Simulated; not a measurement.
# BaH2 (model cell, started as rutile): a soft mode frozen in

Which phase does BaH2 (model cell, started as rutile) fall into along its unstable mode, and how much energy does it gain?

Program: an electronic-structure code. Level of theory: DFT PBEsol, scalar-relativistic, plane waves, PAW. Results are calculated unless marked as measured.

This is a report of a sequence of runs, with most program output left out.

The structure was built from a prototype and need not be the compound's stable phase.

## 1. Set-up

Symmetry: P4_2/mnm, No. 136, tetragonal system. The conventional cell has a = 5.768 Å, b = 5.768 Å, c = 4.349 Å, α = 90.00°, β = 90.00°, γ = 90.00°. Nearest to Ba lie 6 H at 2.60 to 2.63 Å. H has 3 Ba at 2.60 to 2.63 Å nearest. Farther neighbours are not listed.

## 2. Response at finite wavevector

The cell comes from relaxations at this level that are not shown. The mesh has a single point along some directions, so zone-edge points there are not solved. Linear response on a 1×1×2 q mesh gives force constants as far as a supercell of that size would.

Input file input.yaml:

```yaml
crystal:
  lattice:
    - [5.7680838201, 0.0, 0.0]
    - [0.0, 5.7680838201, 0.0]
    - [0.0, 0.0, 4.3488321063]
  atoms:
    - { symbol: Ba, position: [0.0, 0.0, 0.0] }
    - { symbol: Ba, position: [0.5, 0.5, 0.5] }
    - { symbol: H, position: [0.318651767, 0.318651767, 0.0] }
    - { symbol: H, position: [0.681348233, 0.681348233, 0.0] }
    - { symbol: H, position: [0.818651767, 0.181348233, 0.5] }
    - { symbol: H, position: [0.181348233, 0.818651767, 0.5] }
kpoints:
  mp_grid: { grid: [4, 4, 6] }
hamiltonian:
  xc: pbesol
scf:
  occupations: { method: fixed }
output:
  eigenvalues: true
phonons:
  method: dfpt
  dielectric: true
  rigid_motions: translations
  raman: true
  qmesh: [1, 1, 2]
  temperatures: { t_max: 1000, t_step: 50 }
  qpath:
    path:
      - [[0.0, 0.0, 0.0], [0.0, 0.5, 0.0], [0.5, 0.5, 0.0], [0.0, 0.0, 0.0], [0.0, 0.0, 0.5], [0.0, 0.5, 0.5], [0.5, 0.5, 0.5], [0.0, 0.0, 0.5]]
      - [[0.0, 0.5, 0.0], [0.0, 0.5, 0.5]]
      - [[0.5, 0.5, 0.0], [0.5, 0.5, 0.5]]
    npoints: 10
```

Launch:

```sh
$ dft run input.yaml --threads 8 --pin off --max-ram 14336MiB --backend cpu --events-out ev --progress --plain --runs-dir out
```

The job ended after 64 s (8 threads of Arm Neoverse V2, shared host; peak memory 2 GiB; 8 min of CPU time).

This step gave:

```yaml
gap_on_the_k_mesh: 1.655 eV
volume_per_atom: 24.11 Å³
sum_rule_residual_before_enforcement: 6.31e-5 eV/Å²
miss_of_the_charge_sum_rule: 2.28e-4 e
estimated_error_of_the_dielectric_tensor: 0.01087
estimated_error_of_the_born_charges: 0.01079 e
point_group: 4/mmm
highest_optical_mode_at_the_zone_centre_no_lo_to_term: 1029 cm⁻¹
lowest_optical_zone_centre_mode: -187.3 cm⁻¹
mean_high_frequency_dielectric_constant: 3.512
largest_born_charge_third_of_the_trace: 2.218 e
top_of_the_zone_centre_spectrum_with_the_field: 1029 cm⁻¹
lowest_mode_on_the_q_mesh_acoustic_modes_at_gamma_apart: -187.3 cm⁻¹
highest_frequency_at_a_solved_wavevector_no_lo_to_term_at_gamma: 1029 cm⁻¹
```

Frequencies (cm⁻¹) solved at each irreducible wavevector; negative means imaginary. Frequencies by wavevector, by row:

```tsv
q in reciprocal lattice units	star	mode 1	mode 2	mode 3	mode 4	mode 16	mode 17	mode 18
0 0 0	1	-187.3	-187.3	-140.9	0	782	924.6	1029
0 0 -0.5	1	-101.5	-101.5	61.7	61.7	856.6	957.6	957.6
```

Symmetry leaves 2 wavevectors to solve. The lowest mode among them, the acoustic zeros apart, lies at Γ and is imaginary, 187.3i cm⁻¹, so the energy falls along it.

The log warns of the k mesh: “the force constants stand on the 4×4×6 k-mesh, whose period is 13.55 times the interband length at k = (0.0000, 0.0000, 0.0000), direct gap 1.655 eV, under 14: take them and everything formed from them as unconverged”.

## 3. The mode frozen in, largest atomic shift 0 Å

The mode followed lies at Γ with frequency 140.9i cm⁻¹, one of the unstable modes though not the softest. At small amplitude the distorted cell has space group no. 58 by a symmetry search on the positions. The undistorted cell that holds it gives the zero of energy on the same k mesh.

input.yaml, the sections that differ from step 2:

```yaml
scf:
  occupations: { method: gaussian, width: 0.02 }
output:
  forces: true
  stress: true
  eigenvalues: true
# crystal, kpoints, hamiltonian: as in step 2
# phonons: removed
```

Run time: 0.69 s. Hardware: 8 threads; peak memory 0.49 GiB; 3.9 s of CPU time.

This step gave:

```yaml
pressure: -0.003039 GPa
energy_from_the_undistorted_cell: 0 meV/atom
```

At this level the gap is 1.66 eV on the k-mesh of the self-consistent run, which can miss the band edges.

## 4. The mode frozen in, largest atomic shift 0.32 Å

The atoms are moved along the unstable eigenvector, the largest shift by 0.32 Å, with the cell fixed.

input.yaml, the sections that differ from step 3:

```yaml
crystal:
  lattice:
    - [5.7680838201, 0.0, 0.0]
    - [0.0, 5.7680838201, 0.0]
    - [0.0, 0.0, 4.3488321063]
  atoms:
    - { symbol: Ba, position: [0.0, 0.0, 0.0] }
    - { symbol: Ba, position: [0.5, 0.5, 0.5] }
    - { symbol: H, position: [0.2794231121, 0.357880422, 0.0] }
    - { symbol: H, position: [0.7205768879, 0.642119578, 0.0] }
    - { symbol: H, position: [0.7794231121, 0.142119578, 0.5] }
    - { symbol: H, position: [0.2205768879, 0.857880422, 0.5] }
# kpoints, hamiltonian, scf, output: as in step 3
```

It took 0.87 s on 8 threads; peak memory 0.51 GiB; 5.4 s of CPU time.

Numbers from this step:

- pressure: -0.4680 GPa
- gap on the k-mesh: 1.591 eV
- energy from the undistorted cell: -1.14 meV/atom

The energy, extrapolated to zero smearing, is -1.14 meV/atom against the undistorted cell.

The run ends at a pressure of -0.47 GPa, with forces up to 0.032 eV/Å.

## 5. Energy along the mode, all amplitudes (two of the runs are shown above)

An imaginary frequency means negative curvature, so the energy should fall and then rise again as anharmonic terms take over.

Numbers from this step:

```yaml
depth_at_the_lowest_point_sampled: 1.14 meV/atom
largest_atomic_shift_at_that_point: 0.32 Å
```

The energy from the parent by largest atomic shift:

```tsv
largest atomic shift (Å)	energy from the parent (meV/atom)
0.000	0
0.040	-0.039
0.080	-0.151
0.140	-0.429
0.220	-0.875
0.320	-1.14
0.450	0.244
0.600	6.91
```

Displacement at unit largest shift by atom:

```tsv
atom	x (Å)	y (Å)	z (Å)	size
Ba1	0.000	0.000	0.000	0.000
Ba2	0.000	0.000	0.000	0.000
H3	-0.707	0.707	0.000	1.000
H4	0.707	-0.707	0.000	1.000
H5	-0.707	-0.707	0.000	1.000
H6	0.707	0.707	0.000	1.000
```

The lowest of the steps tried is at 0.32 Å, 1.14 meV/atom below the parent; the bottom of the well need not coincide with a step.

## 6. Relaxation from the frozen mode

Starting from the lowest point found, all atoms and the cell are let go, so that strain and other modes of the same symmetry can join in.

Changes to input.yaml since step 4:

```diff
@@ -17,3 +17,3 @@
 scf:
-  occupations: { method: gaussian, width: 0.02 }
+  occupations: { method: fixed }
 output:
@@ -22 +22,6 @@
   eigenvalues: true
+relax:
+  adjacent_minimum: "off"
+  f_tol: 0.002
+  max_steps: 120
+  cell: { stress_tol: 0.03 }
```

Run time: 12 s. Hardware: 8 threads; peak memory 0.55 GiB.

Relaxation path:

```tsv
step	energy less that of the first step (eV)	largest force component (eV/Å)	pressure (GPa)	volume (Å³)
1	0.0000	0.0238	-0.47	144.69
2	-0.0414	0.0438	0.02	140.93
3	-0.1447	0.1165	-0.06	137.88
4	-0.3039	0.2041	-0.21	134.11
5	-0.5401	0.2555	0.71	124.61
6	-0.7480	0.3179	0.07	123.36
7	-0.8625	0.0865	-0.59	124.41
8	-0.8241	0.0477	1.69	115.55
9	-0.8881	0.0100	0.01	121.67
10	-0.8882	0.0011	0.00	121.70
11*	-0.8883	0.0011	0.00	121.70
12	-0.8884	0.0004	0.00	121.69
13*	-0.8884	0.0004	0.00	121.69
```

Relaxation steps marked * repeat the geometry before them on a plane-wave basis chosen anew for their cell, so energy and pressure can jump there. Relaxation step 8 was tried and not accepted.

Forces are held to the 8 operations that the run works with; a distortion that breaks them can't arise in this run.

```tsv
cell as run	before	after	change
a (Å)	5.768	6.243	+8.2 %
b (Å)	5.768	4.416	-23.4 %
c (Å)	4.349	4.414	+1.5 %
volume (Å³/atom)	24.11	20.28	-15.9 %
```

The atoms that moved most (Å, as changes of fractional coordinates times the final cell):

```tsv
atom	dx	dy	dz	length
H5	-0.184	-0.628	0.000	0.654
H3	-0.184	0.628	0.000	0.654
H6	0.184	0.628	0.000	0.654
H4	0.184	-0.628	0.000	0.654
```

This step gave:

```
pressure          : 5.14e-4 GPa
gap on the k-mesh : 1.079 eV
volume per atom   : 20.28 Å³
```

The distorted start has space group Pnnm; the relaxation ends in Fm-3m.

## 7. Modes of the new phase

A relaxed structure may still be a saddle point, so its zone-centre modes are computed. The response to a homogeneous field gives the Born charges and the dielectric tensor, and its change with displacement the Raman tensors.

Input file input.yaml:

```yaml
crystal:
  lattice:
    - [6.2432309199, 0.0, 0.0]
    - [0.0, 4.4158642999, 0.0]
    - [0.0, 0.0, 4.4137988734]
  atoms:
    - { symbol: Ba, position: [0.0, 0.0, 0.0] }
    - { symbol: Ba, position: [0.5, 0.5, 0.5] }
    - { symbol: H, position: [0.2499632538, 0.4999830911, 0.0] }
    - { symbol: H, position: [0.7500367462, 0.5000169089, 0.0] }
    - { symbol: H, position: [0.7499632538, 1.69089e-05, 0.5] }
    - { symbol: H, position: [0.2500367462, 0.9999830911, 0.5] }
kpoints:
  mp_grid: { grid: [4, 4, 6] }
hamiltonian:
  xc: pbesol
scf:
  occupations: { method: fixed }
output:
  eigenvalues: true
phonons:
  method: dfpt
  dielectric: true
  rigid_motions: translations
  raman: true
```

Run time: 2.1 min. Hardware: 8 threads; peak memory 2.3 GiB.

Numbers from this step:

- sum-rule residual before enforcement: 5.56e-5 eV/Å²
- miss of the charge sum rule: 0.001397 e
- estimated error of the dielectric tensor: 0.01048
- estimated error of the Born charges: 0.01087 e
- point group: mmm
- highest optical mode at the zone centre (no LO-TO term): 914.7 cm⁻¹
- lowest optical zone-centre mode: 77.73 cm⁻¹
- mean high-frequency dielectric constant: 3.957
- largest Born charge (third of the trace): 2.230 e
- mean static dielectric constant: 10.84
- top of the zone-centre spectrum with the field: 914.7 cm⁻¹

Without the LO-TO term. Patterns of degenerate modes are one choice out of their space. The modes at Γ (shares of kinetic energy by element, %):

```tsv
mode	frequency (cm⁻¹)	Ba %	H %
1	0.0	99	1
2	0.0	99	1
3	0.0	99	1
4	77.7	100	0
5	77.9	100	0
6	117.8	100	0
7	494.1	0	100
8	542.0	1	99
9	542.2	1	99
10	542.3	1	99
11	648.9	0	100
12	649.6	0	100
13	674.2	0	100
14	675.5	0	100
15	757.5	0	100
16	757.5	0	100
17	758.1	0	100
18	914.7	0	100
```

Displacements in mode 4 (77.7 cm⁻¹), the largest set to 1:
```
Ba1  0.00  0.00  1.00
Ba2  0.00  0.00 -1.00
H3   0.00  0.00 -0.39
H4   0.00  0.00 -0.39
H5   0.00  0.00  0.39
H6   0.00  0.00  0.39
```

Displacements in mode 7 (494.1 cm⁻¹), the largest set to 1:
```
Ba1  0.00  0.00  0.00
Ba2  0.00  0.00  0.00
H3   1.00  0.00  0.00
H4   1.00  0.00  0.00
H5  -1.00  0.00  0.00
H6  -1.00  0.00  0.00
```

Optical modes at the zone centre, without and with the macroscopic field of the longitudinal modes; each column is sorted by frequency, so a row need not hold one and the same mode. Modes with and without the field, by row:

```tsv
rank among optical modes	no field (cm⁻¹)	q along (1, 0, 0) (cm⁻¹)	q along (0, 1, 0) (cm⁻¹)	q along (0, 0, 1) (cm⁻¹)
1	77.7	77.7	77.7	77.7
2	77.9	77.9	77.9	77.9
3	117.8	117.8	117.8	117.8
4	494.1	494.1	494.1	494.1
5	542	542	542.2	542
6	542.2	542.3	542.3	542.2
7	542.3	648.9	648.9	648.9
8	648.9	649.6	649.6	649.6
9	649.6	674.2	674.2	674.2
10	674.2	675.5	675.5	675.5
11	675.5	757.5	757.5	757.5
12	757.5	757.5	757.5	757.5
13	757.5	758.1	758.1	758.1
14	758.1	897.5	897.5	897.6
15	914.7	914.7	914.7	914.7
```

Born charge (rows field, columns displacement) (e), principal values of the symmetric part by kind of site:

```tsv
atom	atoms with these values	low	middle	high	mean
Ba1	2	2.23	2.23	2.23	2.23
H3	4	-1.12	-1.11	-1.11	-1.12
```

In full for Ba1:

```
2.23 0.00 0.00
0.00 2.23 0.00
0.00 0.00 2.23
```

High-frequency dielectric tensor:

```
3.96 0.00 0.00
0.00 3.96 0.00
0.00 0.00 3.96
```

Static dielectric tensor (ions relaxed, fixed cell):

```
10.84  0.00  0.00
 0.00 10.85  0.00
 0.00  0.00 10.84
```

Transverse modes. Infrared lines, with heights relative to the strongest:

```tsv
position (cm⁻¹)	lines merged	relative intensity
78	2	0.0
118	1	0.0
494	1	0.0
542	3	100
649	1	0.0
650	1	0.0
674	1	0.0
676	1	0.0
758	3	0.0
915	1	0.0
```

Activity x (w_L - w)^4 (n + 1)/w, 532 nm, 300 K; the tensors are static ones, while 532 nm light lies above the computed direct gap, where resonance would change the heights; modes without the macroscopic field alone. Raman lines, with heights relative to the strongest:

```tsv
position (cm⁻¹)	lines merged	relative intensity
78	2	0.0
118	1	0.0
494	1	0.0
542	3	0.0
649	1	0.0
650	1	0.0
674	1	0.0
676	1	0.0
758	3	100
915	1	0.0
```

Before it was imposed, the acoustic sum rule was missed by 5.6e-5 eV/Å² and the charge sum rule by 0.0014 e. Small misses are needed for a sound result but don't prove that mesh and cutoff are converged. The lowest optical mode is real, 77.7 cm⁻¹.

The log warns of the k mesh: “the force constants stand on the 4×4×6 k-mesh, whose period is 10.87 times the interband length at k = (0.0000, 0.0000, 0.0000), direct gap 1.079 eV, under 14: take them and everything formed from them as unconverged”.

## 8. The phases reached

The phases reached along the modes that were followed are set side by side.

Energies are those of the first relaxation, on the mesh of the frozen mode; space group, volume and gap are those of the last relaxation. Phases, by row:

```tsv
mode frozen in	space group	energy from parent (meV/atom)	volume (Å³/atom)	gap on mesh (eV)	lowest zone-centre optical mode (cm⁻¹)	largest shift (Å)
parent	P4_2/mnm	0	24.11	1.655	–	–
q = (0, 0, 0), 187i cm⁻¹	P4/nmm	-182.5	17.79	2.353	80.8	0.817
q = (0, 0, 0), 187i cm⁻¹	Amm2	-28.01	20.35	1.344	-441.3	0.626
q = (0, 0, 0), 187i cm⁻¹	P4/nmm	-182.5	17.79	2.349	80.8	0.818
q = (0, 0, 0), 141i cm⁻¹	Fm-3m	-149.2	20.28	1.079	77.7	0.908
```

## 9. Results

```
unstable mode of the parent                                                      : q = (0, 0, 0), 141i cm⁻¹
depth at the lowest point sampled                                                : 1.14 meV/atom
largest atomic shift at that point                                               : 0.32 Å
space group reached (within 0.01 Å)                                              : Fm-3m
energy gained over the parent (first relaxation, on the mesh of the frozen mode) : 149 meV/atom
volume per atom, phase reached                                                   : 20.3 Å³
gap on the k-mesh, phase reached                                                 : 1.08 eV
lowest optical zone-centre mode, phase reached                                   : 77.7 cm⁻¹
highest optical mode at the zone centre (no LO-TO term), phase reached           : 915 cm⁻¹
```

In words: Along this mode the structure falls into Fm-3m, 149 meV/atom below the parent. At the parent's cell the well is 1.14 meV/atom deep on the steps tried, with its lowest point at a shift of 0.32 Å. Relaxing atoms and cell changes the gain by +148.06 meV/atom against the lowest step (energies at zero smearing). Most of the total comes from this relaxation. The new phase has no imaginary mode at the zone centre of its cell; other wavevectors were not checked. Of the 4 patterns followed to their end from this parent, this one ends 33.3 meV/atom above the lowest, P4/nmm. Each path keeps the symmetry of its pattern, so a lower phase may lie along a pattern not tried. With the field response the log warns that the k mesh is coarse for the force constants too, so the frequencies may not be converged. The q mesh is too sparse to interpolate, so only the solved wavevectors are given. The program warns that the interpolation holds no quadrupole term, so branches close to Γ can be off in this crystal. The volume moved by more than a tenth on the k mesh of the start, so the energy gain is rough. Spin-orbit coupling is left out, which can matter for the heavy elements here. The starting cell was built on a prototype and not taken from a measurement, so the phase need not exist.

[Logs are printed without paths, hosts, clocks, repeated set-up lines and the standing remarks that a program may print on its own settings, such as how far it seeks lower states.]

[Hosts, paths, dates, database ids (printed as entryN), source tags and the programs' standing remarks are cut or masked in the printed files.]
